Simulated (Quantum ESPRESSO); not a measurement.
# Evanescent states of BaF2, fluorite type, lattice constant set to 6.185 Å, part 3 of 3

How good a tunnel barrier is BaF2, fluorite type, lattice constant set to 6.185 Å?

Quantum ESPRESSO 7.5; plane-wave DFT, LDA, PseudoDojo norm-conserving pseudopotentials.

So far. Step 2 (Ground state): The run needed 9 iterations to bring the estimated error under 1e-09 Ry.

### 4. Complex bands with pwcond.x, with nz1 = 3

Level of this step: complex band structure by pwcond; plane-wave DFT, LDA, PseudoDojo norm-conserving pseudopotentials (Quantum ESPRESSO).

A sensitivity test on the input.

Input file cbs.w.in:

```
&inputcond
  outdir = './out'
  prefixl = 'scf'
  band_file = 'cbs.w'
  ikind = 0
  ewind = 4.0
  epsproj = 1e-05
  nz1 = 3
  energy0 = 9.9
  denergy = -0.3
/
4
  0.00000000 0.00000000 1.00000000
  0.50000000 0.00000000 1.00000000
  0.50000000 0.50000000 1.00000000
  0.25000000 0.00000000 1.00000000
41
```

Started as:

```
OMP_NUM_THREADS=1 mpirun -n 2 pwcond.x -in cbs.w.in > cbs.w.out
```

Log:

```text
[banner, memory and clock lines left out]
Program PWCOND v.7.5 starts

          URL

     ./out/scf.save/

     IMPORTANT: XC functional enforced from input :
     Exchange-correlation= PW
                           (   1   4   0   0   0   0   0)
     Any further DFT definition will be discarded
     Please, verify this is what you really want

     Reading collected, re-writing distributed wavefunctions

===== INPUT FILE containing the left lead =====

     GEOMETRY:

     lattice parameter (alat)  =       8.2646  a.u.
     the volume                =     798.3360 (a.u.)^3
     the cross section         =      68.3042 (a.u.)^2
     l of the unit cell        =       1.4142 (alat)
     number of atoms/cell      =            6
     number of atomic types    =            2

     crystal axes: (cart. coord. in units of alat)
               a(1) = (  1.0000  0.0000  0.0000 )
               a(2) = (  0.0000  1.0000  0.0000 )
               a(3) = (  0.0000  0.0000  1.4142 )

   Cartesian axes

     site n.     atom                  positions (alat units)
          1        Ba     tau(  1)=(  0.0000  0.0000  1.4142  )
          2        F      tau(  2)=(  0.5000  0.0000  0.3536  )
          3        F      tau(  3)=(  0.0000  0.5000  0.3536  )
          4        Ba     tau(  4)=(  0.5000  0.5000  0.7071  )
          5        F      tau(  5)=(  0.5000  0.0000  1.0607  )
          6        F      tau(  6)=(  0.0000  0.5000  1.0607  )

     nr1s                      =           45
     nr2s                      =           45
     nr3s                      =           64
     nr1sx                     =           45
     nr2sx                     =           45
     nr3sx                     =           64
     nr1                       =           45
     nr2                       =           45
     nr3                       =           64
     nr1x                      =           45
     nr2x                      =           45
     nr3x                      =           64

 _______________________________
  Radii of nonlocal spheres:

     type       ibeta     ang. mom.          radius (alat units)
       Ba         1         0                    0.2553
       Ba         2         0                    0.2589
       Ba         3         1                    0.2299
       Ba         4         1                    0.2335
       Ba         5         2                    0.2614
       Ba         6         2                    0.2650
       F          1         0                    0.1561
       F          2         0                    0.1573
       F          3         1                    0.1742
       F          4         1                    0.1767
       F          5         2                    0.1948
----- General information -----

----- Complex band structure calculation -----

     nrx                       =           45
     nry                       =           45
[...]
85        2       5        2        2   taunew(  85)=(  0.0000  0.5000  1.0607)
       86        2       5        2        3   taunew(  86)=(  0.0000  0.5000  1.0607)
       87        2       5        2        4   taunew(  87)=(  0.0000  0.5000  1.0607)
       88        2       5        2        5   taunew(  88)=(  0.0000  0.5000  1.0607)
       89        1       1        0        1   taunew(  89)=(  0.0000  0.0000  1.4142)
       90        1       2        0        1   taunew(  90)=(  0.0000  0.0000  1.4142)
       91        1       3        1        1   taunew(  91)=(  0.0000  0.0000  1.4142)
       92        1       3        1        2   taunew(  92)=(  0.0000  0.0000  1.4142)
       93        1       3        1        3   taunew(  93)=(  0.0000  0.0000  1.4142)
       94        1       4        1        1   taunew(  94)=(  0.0000  0.0000  1.4142)
       95        1       4        1        2   taunew(  95)=(  0.0000  0.0000  1.4142)
       96        1       4        1        3   taunew(  96)=(  0.0000  0.0000  1.4142)
       97        1       5        2        1   taunew(  97)=(  0.0000  0.0000  1.4142)
       98        1       5        2        2   taunew(  98)=(  0.0000  0.0000  1.4142)
       99        1       5        2        3   taunew(  99)=(  0.0000  0.0000  1.4142)
      100        1       5        2        4   taunew( 100)=(  0.0000  0.0000  1.4142)
      101        1       5        2        5   taunew( 101)=(  0.0000  0.0000  1.4142)
      102        1       6        2        1   taunew( 102)=(  0.0000  0.0000  1.4142)
      103        1       6        2        2   taunew( 103)=(  0.0000  0.0000  1.4142)
      104        1       6        2        3   taunew( 104)=(  0.0000  0.0000  1.4142)
      105        1       6        2        4   taunew( 105)=(  0.0000  0.0000  1.4142)
      106        1       6        2        5   taunew( 106)=(  0.0000  0.0000  1.4142)
 ngper, shell number =          385          53
 ngper, n2d =          385         385
---  E-Ef =    9.9000000  k =    0.0000000   0.0000000
---  ie =          1  ik =          1
 Nchannels of the left tip =            3
 Right moving states:
   k1(2pi/a)   k2(2pi/a)   E-Ef (eV)
  -0.3663129  -0.0000000   9.9000000
   0.4097097   0.0000000   9.9000000
  -0.4672524  -0.0000000   9.9000000
 Left moving states:
   k1(2pi/a)   k2(2pi/a)   E-Ef (eV)
   0.3663129  -0.0000000   9.9000000
  -0.4097097   0.0000000   9.9000000
   0.4672524  -0.0000000   9.9000000

---  E-Ef =    9.6000000  k =    0.0000000   0.0000000
---  ie =          2  ik =          1
 Nchannels of the left tip =            3
 Right moving states:
   k1(2pi/a)   k2(2pi/a)   E-Ef (eV)
   0.3253770   0.0000000   9.6000000
   0.3992027   0.0000000   9.6000000
  -0.4068241  -0.0000000   9.6000000
 Left moving states:
   k1(2pi/a)   k2(2pi/a)   E-Ef (eV)
  -0.3253770   0.0000000   9.6000000
  -0.3992027   0.0000000   9.6000000
   0.4068241  -0.0000000   9.6000000
[... further energies and points left out ...]
---  E-Ef =   -0.9000000  k =    0.2500000   0.0000000
---  ie =         37  ik =          4
 Nchannels of the left tip =            2
 Right moving states:
   k1(2pi/a)   k2(2pi/a)   E-Ef (eV)
   0.2869173   0.0000000  -0.9000000
  -0.3230330  -0.0000000  -0.9000000
 Left moving states:
   k1(2pi/a)   k2(2pi/a)   E-Ef (eV)
  -0.2869173   0.0000000  -0.9000000
   0.3230330  -0.0000000  -0.9000000

---  E-Ef =   -1.2000000  k =    0.2500000   0.0000000
---  ie =         38  ik =          4
```

It took 33 min on 2 MPI ranks of Intel Xeon Platinum 8488C (Sapphire Rapids), shared host; peak memory 0.49 GiB.

The run was cut off at its time limit.

### 5. By hand

T falls as exp(−2κd). With κ = 0.501 1/Å, 10 Å of barrier pass exp(−2 × 0.501 × 10) = 4.5e-5 of that channel, interfaces aside.

### 6. What came out

```yaml
gap_on_the_scf_mesh: 6.46 eV
smallest_kappa_at_mid_gap_among_the_four_k_points_at_the_zone_centre: 0.501 Å⁻¹
peak_of_the_smallest_kappa_in_the_stop_band_at_the_zone_centre: 0.505 Å⁻¹
peak_of_the_smallest_kappa_in_the_stop_band_at_1_over_2_0: 0.842 Å⁻¹
peak_of_the_smallest_kappa_in_the_stop_band_at_1_over_2_1_over_2: 0.917 Å⁻¹
peak_of_the_smallest_kappa_in_the_stop_band_at_1_over_4_0: 0.619 Å⁻¹
energy_of_the_peak_at_the_zone_centre_over_the_highest_filled_level: 2.70 eV
```

In words: With a gap of 6.46 eV on the mesh, the smallest κ at mid-gap among the four k points, at the zone centre is 0.501 Å⁻¹ (LDA, PseudoDojo norm-conserving). For a barrier with the Fermi level at mid-gap the slowest state found, at the zone centre, loses a factor of ten in probability every 2.3 Å or so. Stop bands away from the zone centre are mostly wider than the gap, so their peaks can lie above the conduction bottom. The cell is the a/√2 one, turned by 45°, with two primitive cells, so X along [001] folds onto kz = 0. A semilocal gap is too small, often by a third to a half and by more in narrow-gap crystals, so real barriers decay faster. Spin-orbit coupling is left out; depending on the atoms that carry the levels of interest, it can split and shift them by tens to hundreds of meV.

[Logs are printed without paths, hosts, clocks, repeated set-up lines and the standing remarks that a program may print on its own settings, such as how far it seeks lower states.]

[Hosts, paths, dates, database ids (printed as entryN), source tags and the programs' standing remarks are cut or masked in the printed files.]

[Maps of the electrostatic potential energy from the unnamed code leave out the sawtooth potential of an applied field or a dipole correction, so their vacuum need not be flat; planar profiles and work functions include it.]
